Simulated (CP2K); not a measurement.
## Near-edge X-ray absorption of benzimidazole by TDDFT

Where do the core excitations of benzimidazole lie (N K edge), and which settings decide that?

Method: linear-response TDDFT with core-valence separation, all-electron GAPW, in CP2K 2026.2.

This is a report of a sequence of runs, with most program output left out.

## (1) The structure

Bond lengths: C1–C2 1.397 Å, C2–C3 1.400 Å, C3–C4 1.396 Å, C4–N5 1.371 Å, N5–C6 1.366 Å, C6–N7 1.313 Å, C4–C8 1.391 Å, N7–C8 1.374 Å, C1–C9 1.401 Å, C8–C9 1.402 Å, C1–H10 1.087 Å, C2–H11 1.088 Å, C3–H12 1.084 Å, N5–H13 1.009 Å. Angles: C1–C2–C3 121.4°, C1–C2–H11 119.3°, C3–C2–H11 119.3°, C2–C1–C9 120.8°, C2–C1–H10 119.8°, C9–C1–H10 119.4°, C2–C3–C4 116.6°, C2–C3–H12 121.3°, C4–C3–H12 122.1°, C3–C4–N5 132.5°, C3–C4–C8 123.3°, N5–C4–C8 104.2°, C4–N5–C6 108.0°, C4–N5–H13 126.0°.

## (2) Geometry

The start structure is a rough guess, built from the bonding pattern.

File run.inp:

```
&GLOBAL
  PROJECT mol
  RUN_TYPE GEO_OPT
  PRINT_LEVEL LOW
  PREFERRED_DIAG_LIBRARY SCALAPACK
&END GLOBAL
&MOTION
  &GEO_OPT
    OPTIMIZER BFGS
    MAX_ITER 60
    MAX_FORCE 6.0E-4
    MAX_DR 6.0E-3
    RMS_DR 3.0E-3
  &END GEO_OPT
&END MOTION
&FORCE_EVAL
  &DFT
    BASIS_SET_FILE_NAME BASIS_MOLOPT_UZH
    POTENTIAL_FILE_NAME POTENTIAL_UZH
    CHARGE 0
    &MGRID
      CUTOFF 320
      REL_CUTOFF 40
    &END MGRID
    &SCF
      EPS_SCF 1.0E-6
      MAX_SCF 60
    &END SCF
    &XC
      &XC_FUNCTIONAL PBE
      &END XC_FUNCTIONAL
    &END XC
  &END DFT
  &SUBSYS
    &CELL
      ABC 14 14 14
      PERIODIC XYZ
    &END CELL
    &TOPOLOGY
      &CENTER_COORDINATES
      &END CENTER_COORDINATES
    &END TOPOLOGY
    &COORD
      C    -2.046700   -0.501000    0.003100
      C    -1.828800    0.878900    0.038500
      C    -0.534300    1.412300    0.042400
      C     0.519600    0.496700    0.009100
      N     1.882200    0.652100    0.002300
      C     2.448700   -0.590800   -0.035800
      N     1.540300   -1.538800   -0.053900
      C     0.333700   -0.881800   -0.026500
      C    -0.970300   -1.397000   -0.029700
      H    -3.063100   -0.887600    0.001000
      H    -2.683000    1.552800    0.063600
      H    -0.367100    2.483300    0.069900
      H     2.379600    1.530000    0.021900
      H     3.520000   -0.740400   -0.048500
      H    -1.130800   -2.468800   -0.057300
    &END COORD
    &KIND C
      BASIS_SET TZV2P-MOLOPT-PBE-GTH-q4
      POTENTIAL GTH-PBE-q4
    &END KIND
    &KIND N
      BASIS_SET TZV2P-MOLOPT-PBE-GTH-q5
      POTENTIAL GTH-PBE-q5
    &END KIND
    &KIND H
      BASIS_SET TZV2P-MOLOPT-PBE-GTH-q1
      POTENTIAL GTH-PBE-q1
    &END KIND
  &END SUBSYS
&END FORCE_EVAL
```

Command:

```bash
> OMP_NUM_THREADS=2 cp2k.psmp -i run.inp -o run.out
```

It took 2.8 min on 2 threads of Arm Neoverse V2, shared host; peak memory 1.5 GiB; 4.6 min of CPU time.

The optimisation converged. Bond lengths (Å): C1–C2 1.412, C1–C9 1.393, C2–C3 1.395, C3–C4 1.397, C4–N5 1.386, C4–C8 1.420, N5–C6 1.382, C6–N7 1.317, N7–C8 1.394, C8–C9 1.402, C–H 1.087 to 1.090, N–H 1.013.

## (3) N K edge, PBEh(45%), aug-cc-pVDZ

One atom of each bonding pattern is excited: N5 (bonded to 2 C and H) and N7 (bonded to 2 C).

File run.inp:

```
&GLOBAL
  PROJECT mol
  RUN_TYPE ENERGY
  PRINT_LEVEL LOW
  PREFERRED_DIAG_LIBRARY SCALAPACK
&END GLOBAL
&FORCE_EVAL
  &DFT
    BASIS_SET_FILE_NAME EMSL_BASIS_SETS
    POTENTIAL_FILE_NAME POTENTIAL
    AUTO_BASIS RI_XAS MEDIUM
    CHARGE 0
    &MGRID
      CUTOFF 300
      REL_CUTOFF 50
      NGRIDS 5
    &END MGRID
    &QS
      METHOD GAPW
    &END QS
    &POISSON
      PERIODIC NONE
      PSOLVER WAVELET
    &END POISSON
    &SCF
      SCF_GUESS ATOMIC
      EPS_SCF 1.0E-07
      MAX_SCF 60
    &END SCF
    &XC
      &XC_FUNCTIONAL
        &HYB_GGA_XC_PBEH
          _BETA 0.45
        &END HYB_GGA_XC_PBEH
      &END XC_FUNCTIONAL
      &HF
        FRACTION 0.45
        &MEMORY
          MAX_MEMORY 6000
        &END MEMORY
      &END HF
    &END XC
    &XAS_TDP
      &DONOR_STATES
        DEFINE_EXCITED BY_INDEX
        ATOM_LIST 5 7
        STATE_TYPES 1s 1s
        N_SEARCH 9
        LOCALIZE
      &END DONOR_STATES
      TAMM_DANCOFF T
      N_EXCITED 30
      GRID N 150 200
      &KERNEL
        RI_REGION 3
        &XC_FUNCTIONAL
          &HYB_GGA_XC_PBEH
            _BETA 0.45
          &END HYB_GGA_XC_PBEH
        &END XC_FUNCTIONAL
        &EXACT_EXCHANGE
          FRACTION 0.45
        &END EXACT_EXCHANGE
      &END KERNEL
    &END XAS_TDP
    &LOCALIZE
    &END LOCALIZE
  &END DFT
  &SUBSYS
    &CELL
      ABC 15 15 15
      PERIODIC NONE
    &END CELL
    &TOPOLOGY
      &CENTER_COORDINATES
      &END CENTER_COORDINATES
    &END TOPOLOGY
    &COORD
      C    -2.042523   -0.510135    0.004901
      C    -1.826307    0.884548    0.040313
      C    -0.539658    1.422979    0.045177
      C     0.520513    0.513107    0.011538
      N     1.897452    0.669754    0.006750
      C     2.445419   -0.598517   -0.040205
      N     1.545968   -1.559482   -0.066818
      C     0.322265   -0.892584   -0.031172
      C    -0.980631   -1.411326   -0.030830
      H    -3.065453   -0.885394    0.004130
      H    -2.684134    1.555823    0.064798
      H    -0.378404    2.500425    0.073067
      H     2.408071    1.544972    0.025698
      H     3.522054   -0.746306   -0.049865
      H    -1.144633   -2.487864   -0.057482
    &END COORD
    &KIND C
      BASIS_SET aug-cc-pVDZ
      POTENTIAL ALL
    &END KIND
    &KIND N
      BASIS_SET aug-cc-pVDZ
      POTENTIAL ALL
    &END KIND
    &KIND H
      BASIS_SET aug-cc-pVDZ
      POTENTIAL ALL
    &END KIND
  &END SUBSYS
&END FORCE_EVAL
```

Elapsed: 2.6 min, on 2 threads; peak memory 4 GiB.

261 basis functions. The leading line of an atom is its first one with 35 % of the strongest within 2.5 eV of its lowest line over the strength cut. The first lines with a strength over 0.0015, states within 0.01 eV together:

| atom | energy (eV) | states | strength, one atom |
| --- | --- | --- | --- |
| N5 (bonded to 2 C and H) | 398.36 | 1 | 0.0276 |
|  | 399.21 | 1 | 0.0156 |
|  | 400.13 | 1 | 0.0031 |
|  | 401.32 | 1 | 0.0027 |
|  | 401.73 | 1 | 0.0021 |
|  | 401.85 | 1 | 0.0023 |
|  | 402.20 | 1 | 0.0016 |
| N7 (bonded to 2 C) | 395.56 | 1 | 0.0453 |
|  | 398.29 | 1 | 0.0062 |
|  | 399.34 | 1 | 0.0020 |
|  | 400.33 | 1 | 0.0020 |
|  | 401.45 | 2 | 0.0131 |
|  | 401.69 | 1 | 0.0024 |
|  | 402.13 | 1 | 0.0037 |

On this uncorrected scale the thresholds (GW2X ionisation energy less its shift, from the run below) lie at N5 402.2 and N7 400.3 eV; lines above them are discretised continuum.

Broadened with Gaussians of full width 0.5 eV, alike atoms added (oscillator strength per eV; rows of zeros left out):

| E (eV) | sum | N5 | N7 |
| --- | --- | --- | --- |
| 395.00 | 0.003 | 0.000 | 0.003 |
| 395.25 | 0.030 | 0.000 | 0.030 |
| 395.50 | 0.082 | 0.000 | 0.082 |
| 395.75 | 0.056 | 0.000 | 0.056 |
| 396.00 | 0.010 | 0.000 | 0.010 |
| 397.75 | 0.001 | 0.001 | 0.000 |
| 398.00 | 0.017 | 0.013 | 0.005 |
| 398.25 | 0.057 | 0.046 | 0.011 |
| 398.50 | 0.048 | 0.041 | 0.007 |
| 398.75 | 0.013 | 0.012 | 0.001 |
| 399.00 | 0.020 | 0.019 | 0.001 |
| 399.25 | 0.033 | 0.029 | 0.004 |
| 399.50 | 0.016 | 0.012 | 0.004 |
| 399.75 | 0.004 | 0.002 | 0.002 |
| 400.00 | 0.007 | 0.005 | 0.002 |
| 400.25 | 0.009 | 0.005 | 0.004 |
| 400.50 | 0.005 | 0.001 | 0.003 |
| 400.75 | 0.003 | 0.001 | 0.002 |
| 401.00 | 0.007 | 0.003 | 0.004 |
| 401.25 | 0.024 | 0.007 | 0.017 |
| 401.50 | 0.036 | 0.008 | 0.028 |
| 401.75 | 0.027 | 0.011 | 0.016 |
| 402.00 | 0.023 | 0.011 | 0.012 |
| 402.25 | 0.024 | 0.010 | 0.014 |
| 402.50 | 0.031 | 0.016 | 0.015 |
| 402.75 | 0.068 | 0.036 | 0.032 |
| 403.00 | 0.076 | 0.043 | 0.033 |
| 403.25 | 0.039 | 0.021 | 0.018 |

## (4) GW2X correction, N K edge

Changed: GW2X switched on. The orbitals of the earlier run with this functional and basis are copied in, so most of the SCF is skipped.

run.inp, as its differences from that of step 3:

```diff
@@ -25,3 +25,3 @@
     &SCF
-      SCF_GUESS ATOMIC
+      SCF_GUESS RESTART
       EPS_SCF 1.0E-07
@@ -64,2 +64,4 @@
       &END KERNEL
+      &GW2X
+      &END GW2X
     &END XAS_TDP
```

It took 56 s on 2 threads; peak memory 4.2 GiB.

The closing ENERGY line (-377.500 Ha) differs from the SCF total energy (-379.506 Ha); it is printed after the GW2X step and isn't used here.

Against PBEh(45%) in aug-cc-pVDZ, the leading lines move by +4.75 eV (N5, to 403.11) and +4.78 eV (N7, to 400.34).

| atom | GW2X shift (eV) | core ionisation energy (eV) | leading line (eV) | term value (eV) |
| --- | --- | --- | --- | --- |
| N5 | 4.76 | 406.96 | 403.11 | 3.85 |
| N7 | 4.79 | 405.06 | 400.34 | 4.72 |

## (5) Another basis, N K edge

Changed: basis from aug-cc-pVDZ to pc-2.

run.inp, as its differences from that of step 3:

```diff
@@ -95,3 +95,3 @@
     &KIND C
-      BASIS_SET aug-cc-pVDZ
+      BASIS_SET pc-2
       POTENTIAL ALL
@@ -99,3 +99,3 @@
     &KIND N
-      BASIS_SET aug-cc-pVDZ
+      BASIS_SET pc-2
       POTENTIAL ALL
@@ -103,3 +103,3 @@
     &KIND H
-      BASIS_SET aug-cc-pVDZ
+      BASIS_SET pc-2
       POTENTIAL ALL
```

It took 3.7 min on 2 threads; peak memory 7.2 GiB; 7 min of CPU time.

Against PBEh(45%) in aug-cc-pVDZ, the leading lines move by -0.42 eV (N5, to 397.94) and -0.46 eV (N7, to 395.10); the strength of N5's goes from 0.0276 to 0.0289. The next line of N5 over the strength cut lies 0.96 eV higher, against 0.85.

| atom | energy (eV) | states | strength, one atom |
| --- | --- | --- | --- |
| N5 (bonded to 2 C and H) | 397.94 | 1 | 0.0289 |
|  | 398.90 | 1 | 0.0188 |
|  | 399.73 | 1 | 0.0036 |
|  | 401.27 | 1 | 0.0033 |
| N7 (bonded to 2 C) | 395.10 | 1 | 0.0477 |
|  | 397.85 | 1 | 0.0068 |
|  | 399.69 | 1 | 0.0026 |
|  | 399.87 | 1 | 0.0039 |

## (6) The N K edge level by level

| level | exact exchange (%) | N5 (eV) | N7 (eV) |
| --- | --- | --- | --- |
| PBEh(45%) | 45 | 398.36 | 395.56 |
| PBEh(45%) + GW2X | 45 | 403.11 | 400.34 |

Leading lines.

## (7) Results

| Property | Result |
| --- | --- |
| N 1s ionisation energy, PBEh(45%) + GW2X | N5 406.96 and N7 405.06 eV |
| N K edge, leading lines, PBEh(45%) + GW2X | N5 403.11 eV and N7 400.34 eV |

**Reading.** At PBEh(45%) + GW2X the leading lines run from N7 (bonded to 2 C) to N5 (bonded to 2 C and H) over 2.77 eV. Lines are vertical, at one geometry, with no vibrational structure. GW2X ionisation energies and lines can be off by 1 to 2 eV either way, and a good line position may hide errors that cancel. These values hold no scalar relativity, about 0.2 eV for N 1s. Rydberg lines, and the discretised continuum above threshold, depend on the basis and the box.

[Logs are printed without paths, hosts, clocks, repeated set-up lines and the standing remarks that a program may print on its own settings, such as how far it seeks lower states.]

[Hosts, paths, dates, database ids (printed as entryN), source tags and the programs' standing remarks are cut or masked in the printed files.]
